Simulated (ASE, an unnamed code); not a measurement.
## Convergence of a linear-scaling basis for twisted 1T-MgBr2 bilayer, 87.80° (78 atoms)

Wanted: errors and times of a linear-scaling basis for twisted 1T-MgBr2 bilayer, 87.80° (78 atoms). A setting counts as converged where the r.m.s. difference of forces stays under 1 % of the r.m.s. force.

Main program and level: unnamed code; Kohn-Sham DFT, PBE+D3(BJ), PAW (set soft_2), plane waves.

## 1. The structure

The cell holds 78 atoms: 26 Mg and 52 Br. Cell: a = 13.773 Å, b = 13.773 Å, c = 21.120 Å, α = 90.0°, β = 90.0°, γ = 120.0°. It derives from MgBr2 (1T-MgBr2). 1T-MgBr2 (a = 3.82 Å) under 1T-MgBr2 (a = 3.82 Å), bilayer, commensurate cell of 13 unit cells a layer, twist 87.80 deg; facing planes 3.12 Å apart; 12 Å of vacuum; layers as built, displaced by a Gaussian of 0.01 Å. Regions: layer 1, 39 atoms (13 Mg and 26 Br); layer 2, 39 atoms (13 Mg and 26 Br). Vacuum lies along c.

Limits known from the start: Beside vacuum, support functions can miss their usual error bounds without a warning. Only the Γ point is sampled, in a cell whose shortest periodic width is 12 Å.

## 2. Plane-wave single point

The first run fixes the reference, at a cutoff of 420 eV.

Input file input.yaml:

```yaml
crystal:
  lattice:
    - [13.7732, 0.0, 0.0]
    - [-6.8866, 11.92794, 0.0]
    - [0.0, 0.0, 21.12]
  atoms:
    - { symbol: Mg, position: [0.999, 0.99877, 0.35479] }
    - { symbol: Br, position: [0.12816, 0.18045, 0.42566] }
    - { symbol: Br, position: [0.18103, 0.05229, 0.2841] }
    - { symbol: Mg, position: [0.07885, 0.30909, 0.35488] }
    - { symbol: Br, position: [0.20387, 0.48633, 0.42669] }
    - { symbol: Br, position: [0.25688, 0.35772, 0.28342] }
    - { symbol: Mg, position: [0.15255, 0.61528, 0.35441] }
    - { symbol: Br, position: [0.2826, 0.79528, 0.42649] }
    - { symbol: Br, position: [0.3334, 0.66643, 0.284] }
    - { symbol: Mg, position: [0.2313, 0.92281, 0.35587] }
    - { symbol: Br, position: [0.35889, 0.10146, 0.42661] }
    - { symbol: Br, position: [0.40898, 0.97241, 0.28403] }
    - { symbol: Mg, position: [0.308, 0.23199, 0.35493] }
    - { symbol: Br, position: [0.43617, 0.41125, 0.42543] }
    - { symbol: Br, position: [0.48659, 0.28097, 0.28424] }
    - { symbol: Mg, position: [0.38443, 0.53774, 0.35593] }
    - { symbol: Br, position: [0.51269, 0.717, 0.42627] }
    - { symbol: Br, position: [0.56446, 0.58909, 0.28491] }
    - { symbol: Mg, position: [0.46045, 0.84548, 0.35442] }
    - { symbol: Br, position: [0.59162, 0.02758, 0.42639] }
    - { symbol: Br, position: [0.64263, 0.8988, 0.28439] }
    - { symbol: Mg, position: [0.53997, 0.15563, 0.35475] }
    - { symbol: Br, position: [0.66702, 0.33494, 0.42594] }
    - { symbol: Br, position: [0.71829, 0.20588, 0.28432] }
    - { symbol: Mg, position: [0.61517, 0.4609, 0.35477] }
    - { symbol: Br, position: [0.74336, 0.64148, 0.42671] }
    - { symbol: Br, position: [0.79551, 0.51193, 0.28383] }
    - { symbol: Mg, position: [0.69264, 0.76994, 0.35504] }
    - { symbol: Br, position: [0.82003, 0.94943, 0.42604] }
    - { symbol: Br, position: [0.87134, 0.82102, 0.28549] }
    - { symbol: Mg, position: [0.76911, 0.07741, 0.35503] }
    - { symbol: Br, position: [0.89712, 0.25654, 0.42653] }
    - { symbol: Br, position: [0.94857, 0.12871, 0.28357] }
    - { symbol: Mg, position: [0.84523, 0.38444, 0.35471] }
    - { symbol: Br, position: [0.97431, 0.56419, 0.42568] }
    - { symbol: Br, position: [0.02528, 0.43539, 0.28466] }
    - { symbol: Mg, position: [0.9221, 0.69259, 0.35427] }
    - { symbol: Br, position: [0.05068, 0.87082, 0.42593] }
    - { symbol: Br, position: [0.10094, 0.74267, 0.28361] }
    - { symbol: Mg, position: [0.49258, 0.26531, 0.64469] }
    - { symbol: Br, position: [0.67183, 0.3943, 0.71638] }
    - { symbol: Br, position: [0.61989, 0.21408, 0.57377] }
    - { symbol: Mg, position: [0.57033, 0.03475, 0.64465] }
    - { symbol: Br, position: [0.74776, 0.16163, 0.7163] }
    - { symbol: Br, position: [0.69607, 0.98459, 0.57389] }
    - { symbol: Mg, position: [0.7994, 0.34183, 0.64539] }
    - { symbol: Br, position: [0.97923, 0.47084, 0.71568] }
    - { symbol: Br, position: [0.92843, 0.29043, 0.57409] }
    - { symbol: Mg, position: [0.41441, 0.49663, 0.64569] }
    - { symbol: Br, position: [0.59476, 0.62569, 0.7155] }
    - { symbol: Br, position: [0.54317, 0.44479, 0.57369] }
    - { symbol: Mg, position: [0.64592, 0.80283, 0.64424] }
    - { symbol: Br, position: [0.82561, 0.93268, 0.716] }
    - { symbol: Br, position: [0.77328, 0.75104, 0.57451] }
    - { symbol: Mg, position: [0.87714, 0.11155, 0.64364] }
    - { symbol: Br, position: [0.05547, 0.24005, 0.71583] }
    - { symbol: Br, position: [0.00464, 0.05999, 0.57426] }
    - { symbol: Mg, position: [0.10678, 0.41775, 0.64521] }
    - { symbol: Br, position: [0.28636, 0.54626, 0.7159] }
    - { symbol: Br, position: [0.23582, 0.36751, 0.5736] }
    - { symbol: Mg, position: [0.72333, 0.57346, 0.64443] }
    - { symbol: Br, position: [0.90214, 0.70042, 0.71575] }
    - { symbol: Br, position: [0.85153, 0.52198, 0.57394] }
    - { symbol: Mg, position: [0.95396, 0.88118, 0.64522] }
    - { symbol: Br, position: [0.13334, 0.00722, 0.71598] }
    - { symbol: Br, position: [0.08157, 0.82929, 0.57364] }
    - { symbol: Mg, position: [0.18422, 0.18785, 0.64533] }
    - { symbol: Br, position: [0.36209, 0.3155, 0.71591] }
    - { symbol: Br, position: [0.312, 0.13691, 0.57395] }
    - { symbol: Mg, position: [0.02957, 0.64889, 0.6456] }
    - { symbol: Br, position: [0.20986, 0.77723, 0.71604] }
    - { symbol: Br, position: [0.15878, 0.59904, 0.57425] }
    - { symbol: Mg, position: [0.25992, 0.95573, 0.64496] }
    - { symbol: Br, position: [0.44227, 0.08658, 0.71632] }
    - { symbol: Br, position: [0.38943, 0.90643, 0.57294] }
    - { symbol: Mg, position: [0.33721, 0.72593, 0.64487] }
    - { symbol: Br, position: [0.5176, 0.85505, 0.7154] }
    - { symbol: Br, position: [0.46666, 0.67664, 0.57376] }
kpoints:
  mp_grid: { grid: [1, 1, 1] }
hamiltonian:
  xc: pbe
  dispersion: d3bj
scf:
  occupations: { method: fixed }
output:
  forces: true
  populations: true
  dos:
    method: { smearing: { sigma: 0.08 } }
    de: 0.1
    projected:
      site_lists:
        Br: [Br]
        Mg: [Mg]
        layer_1: [0, 1, 2, 3, 4, 5, 6, 7, 8, 9, 10, 11, 12, 13, 14, 15, 16, 17, 18, 19, 20, 21, 22, 23, 24, 25, 26, 27, 28, 29, 30, 31, 32, 33, 34, 35, 36, 37, 38]
        layer_2: [39, 40, 41, 42, 43, 44, 45, 46, 47, 48, 49, 50, 51, 52, 53, 54, 55, 56, 57, 58, 59, 60, 61, 62, 63, 64, 65, 66, 67, 68, 69, 70, 71, 72, 73, 74, 75, 76, 77]
  eigenvalues: true
  write_density: true
  write_potential: true
  volumetric_format: npy
```

The run is started by

```console
$ dft run input.yaml --threads 8 --pin off --max-ram 15872MiB --backend cpu --events-out ev --progress --plain --runs-dir out
```

Numbers of over 12 decimals in the logs are rounded to 6 here.

What it wrote:

```text
Engine: dft, aarch64-unknown-linux-gnu
Pseudopotentials: kind: paw
Pseudopotential: Mg, paw, valence charge 10, recommended cutoff 420 eV (normal), Mg.paw
Pseudopotential: Br, paw, valence charge 7, recommended cutoff 420 eV (normal), Br.paw
[... 5 lines on functional and potentials left out ...]
Crystal: 78 atoms, lattice volume = 3469.718 Å³
Basis set: ecut = 420 eV, 67691 PW (Γ), exchange–correlation on 192×192×288 points (8 copies of the dense FFT grid, shifted against one another)
Bands: 390, of which v1, the nominal top of the filled ones, is band 312 counted from 1 (311 counted from 0)
Symmetry: 1 space group operations
Space group: P1 (ITA 1), of the structure as read, at distance tolerance 1.5e-4 Å
k-points: 1
[... 5 lines on functional and potentials left out ...]
Initial density: superposition of atomic densities (neutral atoms: chi_scale 0, normalization atom), corrected by the library's trained network
Initial wavefunctions: pseudopotential atomic-orbital guess
Functional: x = pbe(κ = 0.804, μ = 0.219515), c = pbe(β = 0.066725)
SCF iter   1: F=—  HF=-194877.877229 eV  |F-HF|=—  |Δ(HF+E_count)|=         —  Δρ=5.54e-4  dr2=1.05e-2  ethr=1.77e-3  ⟨swp⟩=5.0  Hψ=1530  notcnv=0  defer=76
preconditioner: auto → Resta (q_TF=auto, 2.050 Å⁻¹)  ε∞=2.2  [insulator: Δε(μ)=4.557 eV  Ē_g=11.563 eV  n_scr=522 (ndim 8)  ℏωp=12.9 eV  f_vac=0.418  ε∞_Penn≈2.2  vacuum switching on, ρ_ref=9.7e-3 e/Å³]
SCF iter   2: F=—  HF=-194877.865036 eV  |F-HF|=—  |Δ(HF+E_count)|=   1.22e-2  Δρ=2.56e-4  dr2=1.80e-3  ethr=1.68e-6  ⟨swp⟩=3.0  Hψ=921  notcnv=0  defer=76
SCF iter   3: F=—  HF=-194877.866942 eV  |F-HF|=—  |Δ(HF+E_count)|=   1.91e-3  Δρ=6.06e-5  dr2=1.22e-4  ethr=2.88e-7  ⟨swp⟩=2.0  Hψ=524  notcnv=0  defer=76
SCF iter   4: F=—  HF=-194877.867087 eV  |F-HF|=—  |Δ(HF+E_count)|=   1.44e-4  Δρ=1.57e-5  dr2=1.24e-5  ethr=1.96e-8  ⟨swp⟩=2.0  Hψ=525  notcnv=0  defer=76
SCF iter   5: F=—  HF=-194877.868114 eV  |F-HF|=—  |Δ(HF+E_count)|=   1.03e-3  Δρ=4.34e-6  dr2=9.28e-7  ethr=1.98e-9  ⟨swp⟩=2.0  Hψ=473  notcnv=0  defer=76
SCF iter   6: F=—  HF=-194877.868115 eV  |F-HF|=—  |Δ(HF+E_count)|=   9.37e-7  Δρ=1.39e-6  dr2=1.48e-7  ethr=1.60e-11  ⟨swp⟩=32.0  Hψ=4592  notcnv=0
SCF iter   7: F=-194877.868115 eV  HF=-194877.868115 eV  |F-HF|=3.64e-9  |Δ(HF+E_count)|=   5.56e-8  Δρ=3.28e-7  dr2=3.66e-9  ethr=1.60e-11  ⟨swp⟩=12.0  Hψ=2557  notcnv=0
SCF 1 converged in 7 iterations: F = -194877.868115 eV  dr2 = 3.66e-9
  greatest PAW one-centre occupation: 1.000 electrons in one spin orbital (limit 2), on the Mg atom at site 33 (counted from 0), in its partial waves of l = 0
WARN: The output density's exchange-correlation potential varies sharply where the density is thin. Do not read a vacuum level from v_tot or v_xc, or from such a field of the output density. On a cell that repeats whose density bears no net charge and no dipole along the vacuum's axis use v_es (v_loc + v_h of the components); [...]
SCF converged after 7 iterations
Free energy (F): -194877.868115 eV
Harris-Foulkes:  -194877.868115 eV  (|F-HF|=3.64e-9)
Internal energy: -194877.868115 eV  (E = F + TS)
E sigma→0 (E₀):  -194877.868115 eV
Fermi energy:    -1.247019 eV
--- Per-component energies (eV) ---
  E_band       = -12934.654140
  E_kinetic    = 8962.463312
  E_local      = -218072.255637  (includes V_loc(G=0)·N_el)
  E_nonlocal   = 6142.111423
  E_hartree    = 98892.875451
  E_xc         = -14537.618622
  E_vxc        = -6396.941716  (∫ρ·V_xc dr)
  E_paw        = -124440.322487  (= ΣΔE_a)
  E_vpaw       = -1355.776264  (= ΣTr[D̂ρ^β])
  E_aug_tail   = -0.000177  (compensation charges beyond the density's cutoff)
  E_ewald      = 48192.951162
  E_disp       = -18.072539  (pairwise vdW)
  E_smearing   = -0.000000  (= −TS)
  E_closure    = 0.000000  (closes the sum)
  Σ components = -194877.868115   (vs F -194877.868115, Δ=0.00e0)
--- Forces (eV/Å), atoms counted from 1 ---
  atom   1  Mg     0.04635228     0.14267376     0.04806027
  atom   2  Br     0.06561212    -0.01997656    -0.01819313
  atom   3  Br    -0.03836146    -0.06533619    -0.05934293
  atom   4  Mg    -0.08553435    -0.09291584     0.01261634
  atom   5  Br     0.02980893     0.07804965    -0.08948262
  atom   6  Br    -0.04870728     0.10318371    -0.10121605
  atom   7  Mg     0.04923220     0.02734462     0.07656800
  atom   8  Br    -0.05931505    -0.15939945    -0.13318931
  atom   9  Br     0.00006743    -0.05290161    -0.07775356
  atom  10  Mg    -0.04402295     0.01158259    -0.05068694
  atom  11  Br     0.14542378     0.02145500    -0.35309931
  atom  12  Br     0.03178908     0.08185626    -0.09661414
  atom  13  Mg     0.01951174    -0.10823815     0.05970599
  atom  14  Br    -0.08416239    -0.11218136    -0.03583242
[...]
atom  77  Br     0.00246664    -0.02468466     0.10199346
  atom  78  Br    -0.09061615    -0.18210182     0.46679241
  max |Σ_I F_I| component: 4.08e-6 eV/Å
--- Band table (eV) ---
  k-point 0: bands = ["-75.6150", "-75.6147", "-75.6117", "-75.6083", [... 374 levels ...], "6.5324", "6.5360", "6.5438", "6.5531", "6.5556", "6.5711", "6.5980", "6.6088", "6.6153", "6.6295", "6.6802", "6.6894"]
--- Löwdin populations: 78 sites ---
  site symbol       q [e]
     0     Mg      8.5907
     1     Br      7.6120
     2     Br      7.6152
[...]
77     Br      7.6078
  spilling = 0.007736 (of n_electrons = 624.000000)
```

The job ended after 30 s (8 threads of Arm Neoverse V2, shared host; peak memory 3.8 GiB; 3.8 min of CPU time).

The program notes that the exchange-correlation potential is rough where the density is thin.

Read from the output:

```
free energy                                      : -194877.8681 eV
free energy per atom                             : -2498.4342 eV/atom
SCF cycles                                       : 7
r.m.s. force component                           : 0.1149 eV/Å
longest force                                    : 0.6122 eV/Å
Fermi energy                                     : -1.247 eV
gap (highest filled to lowest empty level) : 4.571 eV
potential in mid-vacuum, over the Fermi level    : 7.158 eV
potential 4.5 Å over the upper face              : 7.162 eV
potential 4.5 Å under the lower face             : 7.153 eV
spilling of the projection                       : 0.007736
```

Length of the force by element:

| element | coordination | atoms | mean length of the force (eV/Å) | spread | least | most |
| --- | --- | --- | --- | --- | --- | --- |
| Br | all | 52 | 0.188 | 0.133 | 0.0414 | 0.612 |
| Mg | all | 26 | 0.106 | 0.0375 | 0.0207 | 0.173 |

Löwdin charges by element (they lack the spilled electrons, 0.062 e an atom on average):

| element | coordination | atoms | mean charge (e) | spread | least | most |
| --- | --- | --- | --- | --- | --- | --- |
| Br | all | 52 | -0.612 | 0.0021 | -0.616 | -0.605 |
| Mg | all | 26 | 1.41 | 3.0e-4 | 1.41 | 1.41 |

By region:

| region | atoms | mean length of the force (eV/Å) |
| --- | --- | --- |
| layer 1 | 39 | 0.172 |
| layer 2 | 39 | 0.15 |

States in the cell by windows of 1 eV, zero at the Fermi level; the larger projections on atomic orbitals stand beside the total:

| from (eV) | to (eV) | total | Br p | layer 1 | layer 2 | Br s |
| --- | --- | --- | --- | --- | --- | --- |
| -18 | -14 | 0.0 | 0.0 | 0.0 | 0.0 | 0.0 |
| -14 | -13 | 93.2 | 0.6 | 47.1 | 45.9 | 87.4 |
| -13 | -12 | 10.8 | 0.1 | 4.8 | 6.0 | 10.6 |
| -12 | -4 | 0.0 | 0.0 | 0.0 | 0.0 | 0.0 |
| -4 | -3 | 39.6 | 31.7 | 20.1 | 19.2 | 1.0 |
| -3 | -2 | 62.5 | 57.2 | 30.4 | 30.9 | 1.3 |
| -2 | -1 | 92.0 | 89.1 | 45.4 | 44.6 | 0.2 |
| -1 | 0 | 115.8 | 114.3 | 56.7 | 57.9 | 0.1 |
| 0 | 1 | 2.2 | 2.1 | 1.1 | 1.1 | 0.0 |
| 1 | 4 | 0.0 | 0.0 | 0.0 | 0.0 | 0.0 |
| 4 | 5 | 2.0 | 0.3 | 0.9 | 0.9 | 0.4 |

The curve was stored every 0.10 eV, coarse against its broadening of 0.08 eV, so these counts are rough.

With fixed occupations the program's Fermi level is the highest filled level; weight inside the gap is the broadening of levels at its edges.

The stored curve holds about 416 of the 624 electrons; the rest, give or take the few that broadening carries across the Fermi level, lie in deeper levels below its range.

The levels nearest the highest filled one (over half full), pooled over k-points and spins:

| level less the highest filled one (eV) | occupation |
| --- | --- |
| -0.178 | 2 |
| -0.171 | 2 |
| -0.117 | 2 |
| -0.105 | 2 |
| -0.0399 | 2 |
| 0 | 2 |
| 4.57 | 0 |
| 5.15 | 0 |
| 5.67 | 0 |
| 5.71 | 0 |
| 5.71 | 0 |
| 5.79 | 0 |

Planar average of the electrostatic potential energy along the normal, with the Fermi level as zero, after a running mean with a triangular window 4 Å wide at its base:

| height (Å) | potential energy (eV) |
| --- | --- |
| 0.0 | 7.16 |
| 0.6 | 7.16 |
| 1.2 | 7.15 |
| 1.8 | 7.15 |
| 2.3 | 7.14 |
| 2.9 | 7.11 |
| 3.7 | 6.73 |
| 4.3 | 5.44 |
| 4.8 | 3.14 |
| 5.4 | 0.30 |
| 6.0 | -2.26 |
| 6.6 | -3.38 |
| 7.2 | -3.84 |
| 7.8 | -3.85 |
| 8.4 | -3.39 |
| 8.9 | -2.40 |
| 9.5 | -0.11 |
| 10.1 | 1.90 |
| 10.9 | 2.16 |
| 11.4 | 0.50 |
| 12.0 | -1.94 |
| 12.6 | -3.26 |
| 13.2 | -3.75 |
| 13.8 | -3.89 |
| 14.4 | -3.47 |
| 15.0 | -2.64 |
| 15.5 | -0.40 |
| 16.1 | 2.49 |
| 16.7 | 4.96 |
| 17.3 | 6.53 |
| 18.0 | 7.10 |
| 18.6 | 7.16 |
| 19.2 | 7.16 |
| 19.8 | 7.16 |
| 20.4 | 7.16 |
| 21.0 | 7.16 |

Electrostatic potential energy in the ca plane at fractional y = 0.087, with atoms of Br and Mg within 0.2 Å of it. With pseudopotentials it is smooth inside the atoms' cores, unlike the true potential.

Ten even steps from '0' (-49 eV) to '9' (6 eV), each cell a mean:
```
99999999999999743689999999999996325899999999
99999999999998400179999999999999988877889999
99999999999999732589999999999999998521378999
99999999999999998888788999999999998510378999
99999999999999999862137899999999998876789999
99999999999999999850006899999999999999998899
99999999999999999875468899999999999999987778
99999999999999999998888888999999999988888789
99999999999999999999998534899999998876788999
99999999999999999999998645899999998754688999
99999999999999999988888888999999998876789999
99999999999999999887778999999999999988887679
99999999999999999987788999999999999999840004
99999999999999999999888888999999999999830003
99999999999999999999996201599999999999974347
99999999999999999999983000289998878999999999
99999999999999999999997323699986114899999999
99999999999999877899999989999996215899999999
99999999999998500279999999999999888999999899
99999999999998400169999999999999999999988789
99999999999999866789999999999999999988888889
99999999999999999998889889999999888888999999
99999999999999999988888889999985113799999999
99999999999999999988889999999982000689999999
```
Columns run along c (16.0 Å, from fractional 0.01 to 0.77 of the cell; values clipped at the 3rd and 97th percentile), rows up along a (13.8 Å). Atoms in or near the plane, at fractional coordinates: Br at (0.43, 0.36), Mg at (0.36, 0.77), Br at (0.72, 0.44).

Valence density in the ca plane at fractional y = 0.087, with atoms of Br and Mg within 0.2 Å of it. It is the smooth field of the valence electrons, not physical close to the nuclei.

Ten steps, logarithmic in the rise over the least value, from '0' (0 e/Å³) to '9' (16 e/Å³), each cell a mean:
```
00000000000001234432100000000012444321000000
00000000000001344443100000000001122211100000
00000000000001234432100000000000000158731000
00000000000000112221110000000000000158731000
00000000000000000014884100000000111112211110
00000000000000000016995100000001122110112221
00000000000000000112442111000000111110123332
00000000000000001110011222210000011100122332
00000000000000001110012344321000000011111211
00000000000000000000012344321000011124311000
00000000000000000000011222210000011111111110
00000000000000001111111110000000000000123332
00000000000000011111111110000000000000134444
00000000000000001110011222210000000000234334
00000000000000000000013444431000011000123443
00000000000000000000013433432111233211011111
00000000000000001100012344421113444321000000
00000000000000123321101122110012444321000100
00000000000001344443100000000001222211112221
00000000000001344443100000000000011000123332
00000000000001233332101111100000000000112322
00000000000000011111011222210001222211011111
00000000000000000000011222110013444421000000
00000000000000112211101111100023434431000000
```
Columns run along c (16.0 Å, from fractional 0.00 to 0.76 of the cell), rows up along a (13.8 Å). Atoms in or near the plane, at fractional coordinates: Br at (0.43, 0.36), Mg at (0.36, 0.77), Br at (0.72, 0.44).

Mean Löwdin charges: Br -0.61, Mg +1.41 e (they miss 0.77 % of the electrons, so they add up to more than the cell's charge). The potential stands 7.16 eV above the highest filled level over the upper face and 7.15 eV under the lower one, a reading of the ionisation potential at this level on the run's k-points.

(Continued in part 2 of 2.)

[Logs are printed without paths, hosts, clocks, repeated set-up lines and the standing remarks that a program may print on its own settings, such as how far it seeks lower states.]

[Hosts, paths, dates, database ids (printed as entryN), source tags and the programs' standing remarks are cut or masked in the printed files.]
